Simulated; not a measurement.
Rows from a G0W0 calculation on YAs (honeycomb monolayer) (G0W0 on PBE, plane waves, PAW; 6×6×1 mesh, 274 empty bands, screening to 42 eV), in eV. Spin-orbit coupling is left out.

```
row      Σx     Σc     Vxc     Z
  A   -4.87  -4.17   -9.85  0.71
  B  -16.01   1.50  -13.95  0.73
  C   -7.84  -4.64  -13.57  0.69
  D   -3.75  -3.24   -7.64  0.76
  E  -12.15   1.37   -9.88  0.73
  F   -7.83  -3.67  -12.54  0.73
```

Q: Which rows are filled states and which are empty ones, and how can one tell?

Filled: B and E. Empty: A, C, D and F. The sign of Σc tells: for a filled state bare exchange, which holds its interaction with itself, lies below Vxc (Σx − Vxc is -2.1 eV or lower here) and screening gives part back as a positive Σc. For an empty state Σx lies above Vxc (+3.9 eV or more) and the Coulomb hole leaves Σc negative.

Cost of the run (G0W0, PBE, YAs, 2 atoms, k-mesh 6×6×1, cutoff 420 eV, 274 empty bands, screening cutoff 42 eV, contour deformation): 59 s of wall time on 8 threads of Arm Neoverse V1, shared host.

[Paths, hosts, dates, memory and timing lines, banners, echoed tables and standing remarks are left out of the program output.]

[Logs are printed without paths, hosts, clocks, repeated set-up lines and the standing remarks that a program may print on its own settings, such as how far it seeks lower states.]

[Runs of the session that timed out or met a known fault of the program may be left out.]

[Cells called generated may have been cut or substituted from an entry of the Crystallography Open Database or the Materials Project.]

[Hosts, paths, dates, database ids (printed as entryN), source tags and the programs' standing remarks are cut or masked in the printed files.]
